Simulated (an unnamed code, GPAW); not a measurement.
# Geometry or basis: what sets the conductance of ethene-1,2-dithiol between two Al chains

Wanted: T(E) of ethene-1,2-dithiol between two Al chains at a relaxed geometry in two programs, beside the unrelaxed structure.

Main program and level: GPAW 26.7.0 and the unnamed code; unnamed-code plane waves; relaxation of the junction with the lead ends held; PAW set soft_1, in the first sound run; inputs show where later runs differ.

## 1. Starting point

The cell holds 20 atoms: 14 Al, 2 S, 2 H and 2 C. Cell: a = 9.336 Å, b = 9.000 Å, c = 37.842 Å, α = 90.0°, β = 90.0°, γ = 90.0°. Regions: left lead, 7 atoms (7 Al); channel, 6 atoms (2 S, 2 H and 2 C); right lead, 7 atoms (7 Al). Vacuum lies along a and b. The structure is stacked along c, and the current runs across the ab planes.

## 2. Relaxation

Transmission follows bond lengths closely, so the atoms between the held lead ends are relaxed first, from a slightly shaken start that lets symmetry break.

Contents of input.yaml:

```yaml
crystal:
  lattice:
    - [9.3359150259, 0.0, 0.0]
    - [0.0, 9.0, 0.0]
    - [0.0, 0.0, 37.8420933088]
  atoms:
    - { symbol: Al, position: [0.5, 0.5, 0.0317107193] }
    - { symbol: Al, position: [0.5, 0.5, 0.095132158] }
    - { symbol: Al, position: [0.5, 0.5, 0.1585535967] }
    - { symbol: Al, position: [0.5, 0.5, 0.2219750354] }
    - { symbol: Al, position: [0.5, 0.5, 0.285396474] }
    - { symbol: Al, position: [0.4988442425, 0.5040122503, 0.349925305] }
    - { symbol: Al, position: [0.5010194049, 0.5013804473, 0.411851252] }
    - { symbol: S, position: [0.3451806524, 0.4969992249, 0.455897845] }
    - { symbol: H, position: [0.6460008559, 0.4998128443, 0.4796631343] }
    - { symbol: C, position: [0.426754421, 0.4963744456, 0.4969173314] }
    - { symbol: C, position: [0.5684849262, 0.501997558, 0.5021444246] }
    - { symbol: H, position: [0.3555174055, 0.4992029283, 0.5193070277] }
    - { symbol: S, position: [0.6558366781, 0.4959458079, 0.5433442488] }
    - { symbol: Al, position: [0.5068669493, 0.4914960325, 0.5866452561] }
    - { symbol: Al, position: [0.4976744455, 0.5003885055, 0.6498225882] }
    - { symbol: Al, position: [0.5, 0.5, 0.714603526] }
    - { symbol: Al, position: [0.5, 0.5, 0.7780249646] }
    - { symbol: Al, position: [0.5, 0.5, 0.8414464033] }
    - { symbol: Al, position: [0.5, 0.5, 0.904867842] }
    - { symbol: Al, position: [0.5, 0.5, 0.9682892807] }
kpoints:
  mp_grid: { grid: [1, 1, 2] }
hamiltonian:
  xc: pbe
  pseudopotentials: { kind: paw, paw: { folder: soft_1 } }
scf:
  occupations: { method: fermi_dirac, width: 0.1 }
relax:
  f_tol: 0.03
  max_steps: 80
  constraints: [{ sites: [0, 1, 2, 3, 4, 15, 16, 17, 18, 19] }]
```

Started as:

```console
> dft run input.yaml --threads 4 --pin off --max-ram 8192MiB --backend cpu --events-out ev --progress --plain --runs-dir out
```

Numbers of over 12 decimals in the logs are rounded to 6 here.

What it wrote:

```text
Engine: dft, aarch64-unknown-linux-gnu
Pseudopotentials: kind: paw
Pseudopotential: Al, paw, valence charge 3, recommended cutoff 420 eV (normal), soft_1/Al.paw
Pseudopotential: S, paw, valence charge 6, recommended cutoff 420 eV (normal), soft_1/S.paw
Pseudopotential: H, paw, valence charge 1, recommended cutoff 420 eV (normal), soft_1/H.paw
Pseudopotential: C, paw, valence charge 4, recommended cutoff 420 eV (normal), soft_1/C.paw
Functional definition: PBE
  parameter kappa = 0.804
  parameter beta = 0.066725
  exchange = pbe_x(kappa = kappa, mu = beta*pi^2/3)
  correlation = pbe_c(beta = beta)
Crystal: 20 atoms, lattice volume = 3179.615 Å³
Basis set: ecut = 420 eV, 62119 PW (Γ), exchange–correlation on 128×128×512 points (8 copies of the dense FFT grid, shifted against one another)
Bands: 52, of which v1, the nominal top of the filled ones, is band 32 counted from 1 (31 counted from 0)
Symmetry: 1 space group operations
Space group: P1 (ITA 1), of the structure as read, at distance tolerance 1.5e-4 Å
k-points: 2
Non-local potential: Al, projectors of the file, l = 0: 2, l = 1: 2, l = 2: 1
Non-local potential: S, projectors of the file, l = 0: 2, l = 1: 2, l = 2: 1
Non-local potential: H, projectors of the file, l = 0: 2, l = 1: 1
Non-local potential: C, projectors of the file, l = 0: 2, l = 1: 2, l = 2: 1
PAW form: soft (Blöchl's): semilocal exchange-correlation on the pseudo side does not see the compensation charge
PAW one-centre angular grid: Al, 110 points (default); XC on 64 Gauss nodes
PAW one-centre angular grid: S, 110 points (default); XC on 64 Gauss nodes
PAW one-centre angular grid: H, 110 points (default); XC on 64 Gauss nodes
PAW one-centre angular grid: C, 110 points (default); XC on 64 Gauss nodes
Initial density: superposition of atomic densities (neutral atoms: chi_scale 0, normalization atom)
Initial wavefunctions: pseudopotential atomic-orbital guess
Functional: x = pbe(κ = 0.804, μ = 0.219515), c = pbe(β = 0.066725)
SCF iter   1: F=—  HF=-9841.706548 eV  |F-HF|=—  |Δ(HF+E_count)|=         —  Δρ=2.01e-2  dr2=2.20e1  ethr=3.10e-3  ⟨swp⟩=10.0  Hψ=601  notcnv=0
preconditioner: auto → LDOS  [metal: Δε(μ)=0.113 eV  Ē_g=4.769 eV  σ=0.100 eV  W_gap=0.27  n_scr=144 (ndim 8)  ℏωp=4.7 eV  f_vac=0.584  D(μ)=24.05/eV (n_scr^D=86)  β→1.0]
SCF iter   2: F=—  HF=-9836.299760 eV  |F-HF|=—  |Δ(HF+E_count)|=    5.41e0  Δρ=7.69e-3  dr2=3.24e0  ethr=3.10e-3  ⟨swp⟩=6.0  Hψ=340  notcnv=0
SCF iter   3: F=—  HF=-9836.379243 eV  |F-HF|=—  |Δ(HF+E_count)|=   7.95e-2  Δρ=2.19e-3  dr2=5.13e-1  ethr=3.10e-3  ⟨swp⟩=4.0  Hψ=274  notcnv=0
SCF iter   4: F=—  HF=-9836.320977 eV  |F-HF|=—  |Δ(HF+E_count)|=   5.83e-2  Δρ=1.39e-3  dr2=2.85e-1  ethr=8.02e-4  ⟨swp⟩=6.0  Hψ=287  notcnv=0  defer=1
SCF iter   5: F=—  HF=-9836.288143 eV  |F-HF|=—  |Δ(HF+E_count)|=   3.28e-2  Δρ=4.98e-4  dr2=4.50e-2  ethr=4.45e-4  ⟨swp⟩=4.0  Hψ=126  notcnv=0  defer=1
SCF iter   6: F=—  HF=-9836.288241 eV  |F-HF|=—  |Δ(HF+E_count)|=   9.86e-5  Δρ=3.76e-4  dr2=1.83e-2  ethr=7.04e-5  ⟨swp⟩=4.0  Hψ=194  notcnv=0  defer=1
SCF iter   7: F=—  HF=-9836.287454 eV  |F-HF|=—  |Δ(HF+E_count)|=   7.87e-4  Δρ=1.10e-4  dr2=2.44e-3  ethr=2.86e-5  ⟨swp⟩=2.0  Hψ=156  notcnv=0
SCF iter   8: F=—  HF=-9836.287463 eV  |F-HF|=—  |Δ(HF+E_count)|=   9.16e-6  Δρ=7.25e-5  dr2=5.98e-4  ethr=3.82e-6  ⟨swp⟩=3.0  Hψ=156  notcnv=0
SCF iter   9: F=—  HF=-9836.287437 eV  |F-HF|=—  |Δ(HF+E_count)|=   2.63e-5  Δρ=3.23e-5  dr2=1.15e-4  ethr=9.34e-7  ⟨swp⟩=2.0  Hψ=152  notcnv=0
SCF iter  10: F=—  HF=-9836.287437 eV  |F-HF|=—  |Δ(HF+E_count)|=   2.30e-7  Δρ=1.92e-5  dr2=2.45e-5  ethr=1.80e-7  ⟨swp⟩=2.0  Hψ=154  notcnv=0
SCF iter  11: F=-9836.287435 eV  HF=-9836.287435 eV  |F-HF|=6.12e-7  |Δ(HF+E_count)|=   1.44e-6  Δρ=4.66e-6  dr2=1.48e-6  ethr=3.52e-8  ⟨swp⟩=5.0  Hψ=378  notcnv=0
SCF 1 converged in 11 iterations: F = -9836.287435 eV  dr2 = 1.48e-6
  greatest PAW one-centre occupation: 0.856 electrons in one spin orbital (limit 2), on the S atom at site 12 (counted from 0), in its partial waves of l = 0
relax step   1: F+E_penalty+E_count = -9836.28743478 eV  Δ(F+E_penalty+E_count) = +0.000e0 eV  max|allowed force component| = 1.052e0 eV/Å  Δτ_max = 0.0000 Å  (11 SCF iters, dr2 threshold 2.25e-5 eV, accepted)
Initial density: handed on by an earlier stage of this run
Initial wavefunctions: those handed on with the density
iter 1 solved again at ethr=3.31e-4 eV; its pass at ethr=3.10e-3 eV (dr2=2.12e-1 eV) is discarded
SCF iter   1: F=—  HF=-9836.616878 eV  |F-HF|=—  |Δ(HF+E_count)|=         —  Δρ=1.75e-3  dr2=2.10e-1  ethr=3.31e-4  ⟨swp⟩=2.0  Hψ=407  notcnv=0
preconditioner: auto → LDOS  [metal: Δε(μ)=0.135 eV  Ē_g=4.904 eV  σ=0.100 eV  W_gap=0.32  n_scr=144 (ndim 8)  ℏωp=4.9 eV  f_vac=0.622  D(μ)=22.28/eV (n_scr^D=84)  β→1.0]
SCF iter   2: F=—  HF=-9836.597561 eV  |F-HF|=—  |Δ(HF+E_count)|=   1.93e-2  Δρ=8.26e-4  dr2=1.32e-1  ethr=3.28e-4  ⟨swp⟩=3.5  Hψ=205  notcnv=0  defer=1
SCF iter   3: F=—  HF=-9836.592022 eV  |F-HF|=—  |Δ(HF+E_count)|=   5.54e-3  Δρ=3.12e-4  dr2=9.01e-3  ethr=2.06e-4  ⟨swp⟩=4.0  Hψ=216  notcnv=0  defer=1
SCF iter   4: F=—  HF=-9836.591833 eV  |F-HF|=—  |Δ(HF+E_count)|=   1.89e-4  Δρ=2.18e-4  dr2=2.88e-3  ethr=1.41e-5  ⟨swp⟩=4.0  Hψ=193  notcnv=0  defer=1
SCF iter   5: F=—  HF=-9836.591490 eV  |F-HF|=—  |Δ(HF+E_count)|=   3.43e-4  Δρ=7.80e-5  dr2=6.19e-4  ethr=4.50e-6  ⟨swp⟩=3.0  Hψ=183  notcnv=0  defer=1
SCF iter   6: F=—  HF=-9836.591477 eV  |F-HF|=—  |Δ(HF+E_count)|=   1.33e-5  Δρ=3.37e-5  dr2=1.62e-4  ethr=9.67e-7  ⟨swp⟩=3.5  Hψ=154  notcnv=0  defer=1
SCF iter   7: F=-9836.591465 eV  HF=-9836.591468 eV  |F-HF|=2.61e-6  |Δ(HF+E_count)|=   9.39e-6  Δρ=9.88e-6  dr2=7.25e-6  ethr=1.08e-7  ⟨swp⟩=3.0  Hψ=433  notcnv=0
SCF 2 converged in 7 iterations: F = -9836.591465 eV  dr2 = 7.25e-6
  greatest PAW one-centre occupation: 0.857 electrons in one spin orbital (limit 2), on the S atom at site 7 (counted from 0), in its partial waves of l = 0
relax step   2: F+E_penalty+E_count = -9836.59146508 eV  Δ(F+E_penalty+E_count) = -3.040e-1 eV  max|allowed force component| = 7.295e-1 eV/Å  Δτ_max = 0.1930 Å  (7 SCF iters, dr2 threshold 6.92e-5 eV, accepted)
SCF iter   1: F=—  HF=-9836.896892 eV  |F-HF|=—  |Δ(HF+E_count)|=         —  Δρ=1.42e-3  dr2=3.23e-1  ethr=2.98e-3  ⟨swp⟩=4.5  Hψ=279  notcnv=0
preconditioner: auto → LDOS  [metal: Δε(μ)=0.125 eV  Ē_g=4.878 eV  σ=0.100 eV  W_gap=0.30  n_scr=144 (ndim 8)  ℏωp=4.9 eV  f_vac=0.621  D(μ)=21.30/eV (n_scr^D=84)  β→1.0]
SCF iter   2: F=—  HF=-9836.875712 eV  |F-HF|=—  |Δ(HF+E_count)|=   2.12e-2  Δρ=7.18e-4  dr2=1.08e-1  ethr=5.05e-4  ⟨swp⟩=3.5  Hψ=129  notcnv=0  defer=1
[...]
relax step  18: F+E_penalty+E_count = -9837.54355881 eV  Δ(F+E_penalty+E_count) = -1.257e-2 eV  max|allowed force component| = 1.819e-1 eV/Å  Δτ_max = 0.1952 Å  (8 SCF iters, dr2 threshold 4.55e-6 eV, accepted)
relax step  19: F+E_penalty+E_count = -9837.55298710 eV  Δ(F+E_penalty+E_count) = -9.428e-3 eV  max|allowed force component| = 4.858e-1 eV/Å  Δτ_max = 0.1991 Å  (8 SCF iters, dr2 threshold 9.43e-6 eV, accepted)
relax step  20: F+E_penalty+E_count = -9837.56383502 eV  Δ(F+E_penalty+E_count) = -1.085e-2 eV  max|allowed force component| = 6.069e-1 eV/Å  Δτ_max = 0.1912 Å  (6 SCF iters, dr2 threshold 1.00e-4 eV, accepted)
relax step  21: F+E_penalty+E_count = -9837.60611515 eV  Δ(F+E_penalty+E_count) = -4.228e-2 eV  max|allowed force component| = 2.717e-1 eV/Å  Δτ_max = 0.2000 Å  (6 SCF iters, dr2 threshold 1.00e-4 eV, accepted)
relax step  22: F+E_penalty+E_count = -9837.64062675 eV  Δ(F+E_penalty+E_count) = -3.451e-2 eV  max|allowed force component| = 1.637e-1 eV/Å  Δτ_max = 0.2000 Å  (7 SCF iters, dr2 threshold 1.48e-5 eV, accepted)
relax step  23: F+E_penalty+E_count = -9837.65267426 eV  Δ(F+E_penalty+E_count) = -1.205e-2 eV  max|allowed force component| = 4.707e-1 eV/Å  Δτ_max = 0.1947 Å  (7 SCF iters, dr2 threshold 5.37e-6 eV, accepted)
relax step  24: F+E_penalty+E_count = -9837.66564549 eV  Δ(F+E_penalty+E_count) = -1.297e-2 eV  max|allowed force component| = 5.276e-1 eV/Å  Δτ_max = 0.2000 Å  (5 SCF iters, dr2 threshold 8.04e-5 eV, accepted)
relax step  25: F+E_penalty+E_count = -9837.67960291 eV  Δ(F+E_penalty+E_count) = -1.396e-2 eV  max|allowed force component| = 2.842e-2 eV/Å  Δτ_max = 0.1309 Å  (5 SCF iters, dr2 threshold 1.00e-4 eV, accepted)
relax step  26: F+E_penalty+E_count = -9837.67961392 eV  Δ(F+E_penalty+E_count) = -1.102e-5 eV  max|allowed force component| = 2.768e-2 eV/Å  Δτ_max = 0.0000 Å  (5 SCF iters, accepted)
relax step  27: F+E_penalty+E_count = -9837.67930612 eV  Δ(F+E_penalty+E_count) = +3.078e-4 eV  max|allowed force component| = 4.037e-1 eV/Å  Δτ_max = 0.1952 Å  (9 SCF iters, rejected (line search))
relax step  28: F+E_penalty+E_count = -9837.68282582 eV  Δ(F+E_penalty+E_count) = -3.212e-3 eV  max|allowed force component| = 7.337e-2 eV/Å  Δτ_max = 0.0965 Å  (9 SCF iters, accepted)
relax step  29: F+E_penalty+E_count = -9837.68422878 eV  Δ(F+E_penalty+E_count) = -1.403e-3 eV  max|allowed force component| = 1.318e-1 eV/Å  Δτ_max = 0.0975 Å  (6 SCF iters, dr2 threshold 5.11e-6 eV, accepted)
relax step  30: F+E_penalty+E_count = -9837.68668658 eV  Δ(F+E_penalty+E_count) = -2.458e-3 eV  max|allowed force component| = 1.148e-1 eV/Å  Δτ_max = 0.0699 Å  (5 SCF iters, dr2 threshold 1.74e-5 eV, accepted)
relax step  31: F+E_penalty+E_count = -9837.68796861 eV  Δ(F+E_penalty+E_count) = -1.282e-3 eV  max|allowed force component| = 4.772e-2 eV/Å  Δτ_max = 0.0437 Å  (5 SCF iters, dr2 threshold 1.00e-5 eV, accepted)
relax step  32: F+E_penalty+E_count = -9837.68887579 eV  Δ(F+E_penalty+E_count) = -9.072e-4 eV  max|allowed force component| = 2.408e-2 eV/Å  Δτ_max = 0.0720 Å  (8 SCF iters, accepted)
relax step  33: F+E_penalty+E_count = -9837.68902986 eV  Δ(F+E_penalty+E_count) = -1.541e-4 eV  max|allowed force component| = 5.080e-2 eV/Å  Δτ_max = 0.0960 Å  (9 SCF iters, accepted)
relax step  34: F+E_penalty+E_count = -9837.68928233 eV  Δ(F+E_penalty+E_count) = -2.525e-4 eV  max|allowed force component| = 3.991e-2 eV/Å  Δτ_max = 0.0213 Å  (6 SCF iters, accepted)
relax step  35: F+E_penalty+E_count = -9837.68934847 eV  Δ(F+E_penalty+E_count) = -6.615e-5 eV  max|allowed force component| = 1.574e-2 eV/Å  Δτ_max = 0.0036 Å  (4 SCF iters, dr2 threshold 9.83e-7 eV, accepted)
iter 1 solved again at ethr=5.12e-10 eV; its pass at ethr=3.10e-3 eV (dr2=3.27e-7 eV) is discarded
SCF iter   1: F=—  HF=-9837.689689 eV  |F-HF|=—  |Δ(HF+E_count)|=         —  Δρ=2.55e-6  dr2=3.32e-7  ethr=5.12e-10  ⟨swp⟩=1.0  Hψ=256  notcnv=0
SCF iter   2: F=—  HF=-9837.689349 eV  |F-HF|=—  |Δ(HF+E_count)|=   3.41e-4  Δρ=3.16e-6  dr2=5.93e-7  ethr=5.12e-10  ⟨swp⟩=3.0  Hψ=224  notcnv=0
SCF iter   3: F=-9837.689349 eV  HF=-9837.689349 eV  |F-HF|=3.48e-8  |Δ(HF+E_count)|=   1.20e-7  Δρ=9.97e-7  dr2=5.06e-8  ethr=1.56e-10  ⟨swp⟩=4.0  Hψ=445  notcnv=0
SCF 36 converged in 3 iterations: F = -9837.689349 eV  dr2 = 5.06e-8
relax step  36: F+E_penalty+E_count = -9837.68934861 eV  Δ(F+E_penalty+E_count) = -1.325e-7 eV  max|allowed force component| = 1.588e-2 eV/Å  Δτ_max = 0.0000 Å  (3 SCF iters, accepted)
SCF converged after 3 iterations
Free energy (F): -9837.689349 eV
Harris-Foulkes:  -9837.689349 eV  (|F-HF|=3.48e-8)
Internal energy: -9837.074309 eV  (E = F + TS)
E sigma→0 (E₀):  -9837.381829 eV
Entropy (-TS):   -0.615040 eV (-30.752 meV/atom)
Fermi energy:    -2.992137 eV
--- Per-component energies (eV) ---
  E_band       = -485.037466
  E_kinetic    = 674.833764
  E_local      = -4898.697992  (includes V_loc(G=0)·N_el)
  E_nonlocal   = 270.342402
  E_hartree    = 2104.034840
  E_xc         = -773.892645
  E_vxc        = -652.649950  (∫ρ·V_xc dr)
  E_paw        = -7991.290494  (= ΣΔE_a)
  E_vpaw       = -86.931809  (= ΣTr[D̂ρ^β])
  E_aug_tail   = -0.002142  (compensation charges beyond the density's cutoff)
  E_ewald      = 777.597959
  E_smearing   = -0.615040  (= −TS)
  E_closure    = -0.000000  (closes the sum)
  Σ components = -9837.689349   (vs F -9837.689349, Δ=0.00e0)
--- Forces (eV/Å), atoms counted from 1 ---
  atom   1  Al     0.00178607     0.00447259    -0.02508873
  atom   2  Al    -0.02049488    -0.03853679    -0.04636167
  atom   3  Al     0.04549080     0.08323510    -0.06627252
  atom   4  Al    -0.03318438    -0.05602424    -0.32845450
  atom   5  Al     0.00148237    -0.00151739     0.79486344
  atom   6  Al    -0.00042154     0.00111090    -0.00021242
  atom   7  Al     0.00043726    -0.00190004     0.00137372
  atom   8  S     -0.00219472     0.00084154    -0.00176856
  atom   9  H      0.00270644     0.00729382    -0.00615560
  atom  10  C      0.00362313     0.00637962    -0.01450841
  atom  11  C     -0.00465221    -0.00926842     0.01588092
  atom  12  H     -0.00200349    -0.00543558     0.00484083
  atom  13  S      0.00249059     0.00040318     0.00215678
  atom  14  Al    -0.00090513     0.00101198    -0.00182643
  atom  15  Al     0.00060656    -0.00065951     0.00009321
  atom  16  Al    -0.00117316     0.00194581    -0.79541710
  atom  17  Al     0.03326350     0.05585828     0.32841196
  atom  18  Al    -0.04576113    -0.08334901     0.06675190
  atom  19  Al     0.02068136     0.03866679     0.04640790
  atom  20  Al    -0.00184456    -0.00452090     0.02511355
  max |Σ_I F_I| component: 1.72e-4 eV/Å
--- Relaxed structure (36 steps of the walk, 35 accepted, 0 SCFs on fresh bases) ---
  F+E_penalty+E_count = -9837.68934861 eV   max|allowed force component| = 1.588e-2 eV/Å
  atoms:
    - { symbol: Al, position: [0.500000, 0.500000, 0.031711] }
    - { symbol: Al, position: [0.500000, 0.500000, 0.095132] }
    - { symbol: Al, position: [0.500000, 0.500000, 0.158554] }
    - { symbol: Al, position: [0.500000, 0.500000, 0.221975] }
    - { symbol: Al, position: [0.500000, 0.500000, 0.285396] }
    - { symbol: Al, position: [0.418876, 0.347635, 0.338484] }
    - { symbol: Al, position: [0.483539, 0.475333, 0.397648] }
    - { symbol: S, position: [0.443130, 0.381225, 0.451583] }
    - { symbol: H, position: [0.452492, 0.383228, 0.527494] }
    - { symbol: C, position: [0.504315, 0.513329, 0.482491] }
    - { symbol: C, position: [0.496742, 0.487480, 0.517537] }
    - { symbol: H, position: [0.548565, 0.617572, 0.472534] }
    - { symbol: S, position: [0.557945, 0.619548, 0.548451] }
    - { symbol: Al, position: [0.517342, 0.525447, 0.602378] }
    - { symbol: Al, position: [0.581714, 0.652634, 0.661621] }
    - { symbol: Al, position: [0.500000, 0.500000, 0.714604] }
    - { symbol: Al, position: [0.500000, 0.500000, 0.778025] }
    - { symbol: Al, position: [0.500000, 0.500000, 0.841446] }
    - { symbol: Al, position: [0.500000, 0.500000, 0.904868] }
    - { symbol: Al, position: [0.500000, 0.500000, 0.968289] }
```

Wall time 3.4 min (4 threads of Arm Neoverse V1, shared host); peak memory 2.7 GiB; 13 min of CPU time.

The steps of the relaxation (22 of 36):

| step | energy less that of the first step (eV) | largest force component (eV/Å) |
| --- | --- | --- |
| 1 | 0.0000 | 1.0522 |
| 3 | -0.5845 | 0.5456 |
| 4 | -0.8446 | 0.4725 |
| 6 | -1.1004 | 0.1084 |
| 8 | -1.1410 | 0.2102 |
| 9 | -1.1477 | 0.3585 |
| 11 | -1.2128 | 0.0631 |
| 13 | -1.2284 | 0.1665 |
| 14 | -1.2329 | 0.0446 |
| 16 | -1.2377 | 0.2367 |
| 18 | -1.2561 | 0.1819 |
| 19 | -1.2656 | 0.4858 |
| 21 | -1.3187 | 0.2717 |
| 23 | -1.3652 | 0.4707 |
| 24 | -1.3782 | 0.5276 |
| 26 | -1.3922 | 0.0277 |
| 28 | -1.3954 | 0.0734 |
| 29 | -1.3968 | 0.1318 |
| 31 | -1.4005 | 0.0477 |
| 33 | -1.4016 | 0.0508 |
| 34 | -1.4018 | 0.0399 |
| 36 | -1.4019 | 0.0159 |

Relaxation step 27 was tried and not accepted.

The atoms that moved most (Å):

| atom | dx | dy | dz | length |
| --- | --- | --- | --- | --- |
| H9 | -1.807 | -1.049 | 1.810 | 2.764 |
| H12 | 1.802 | 1.065 | -1.770 | 2.742 |
| Al6 | -0.747 | -1.407 | -0.433 | 1.651 |
| Al15 | 0.785 | 1.370 | 0.446 | 1.641 |
| S13 | -0.914 | 1.112 | 0.193 | 1.453 |
| S8 | 0.914 | -1.042 | -0.163 | 1.396 |
| C10 | 0.724 | 0.153 | -0.546 | 0.920 |
| C11 | -0.670 | -0.131 | 0.582 | 0.897 |

The relaxed structure:

```cif
data_structure
_symmetry_space_group_name_H-M 'P 1'
_symmetry_Int_Tables_number 1
_cell_length_a 9.3359
_cell_length_b 9.0000
_cell_length_c 37.8421
_cell_angle_alpha 90.000
_cell_angle_beta 90.000
_cell_angle_gamma 90.000
_cell_volume 3179.62
loop_
_atom_site_label
_atom_site_type_symbol
_atom_site_fract_x
_atom_site_fract_y
_atom_site_fract_z
_atom_site_occupancy
Al1 Al 0.50000 0.50000 0.03171 1
Al2 Al 0.50000 0.50000 0.09513 1
Al3 Al 0.50000 0.50000 0.15855 1
Al4 Al 0.50000 0.50000 0.22198 1
Al5 Al 0.50000 0.50000 0.28540 1
Al6 Al 0.41888 0.34764 0.33848 1
Al7 Al 0.48354 0.47533 0.39765 1
S8 S 0.44313 0.38122 0.45158 1
H9 H 0.45249 0.38323 0.52749 1
C10 C 0.50432 0.51333 0.48249 1
C11 C 0.49674 0.48748 0.51754 1
H12 H 0.54856 0.61757 0.47253 1
S13 S 0.55794 0.61955 0.54845 1
Al14 Al 0.51734 0.52545 0.60238 1
Al15 Al 0.58171 0.65263 0.66162 1
Al16 Al 0.50000 0.50000 0.71460 1
Al17 Al 0.50000 0.50000 0.77802 1
Al18 Al 0.50000 0.50000 0.84145 1
Al19 Al 0.50000 0.50000 0.90487 1
Al20 Al 0.50000 0.50000 0.96829 1
```

This step gave:

* free energy: -9837.6893 eV
* smearing term TS: 0.6150 eV
* symmetry operations: 1

The relaxation lowered the energy of the cell by 1.40 eV.

(Continued in part 2 of 3.)

[Logs are printed without paths, hosts, clocks, repeated set-up lines and the standing remarks that a program may print on its own settings, such as how far it seeks lower states.]

[Hosts, paths, dates, database ids (printed as entryN), source tags and the programs' standing remarks are cut or masked in the printed files.]
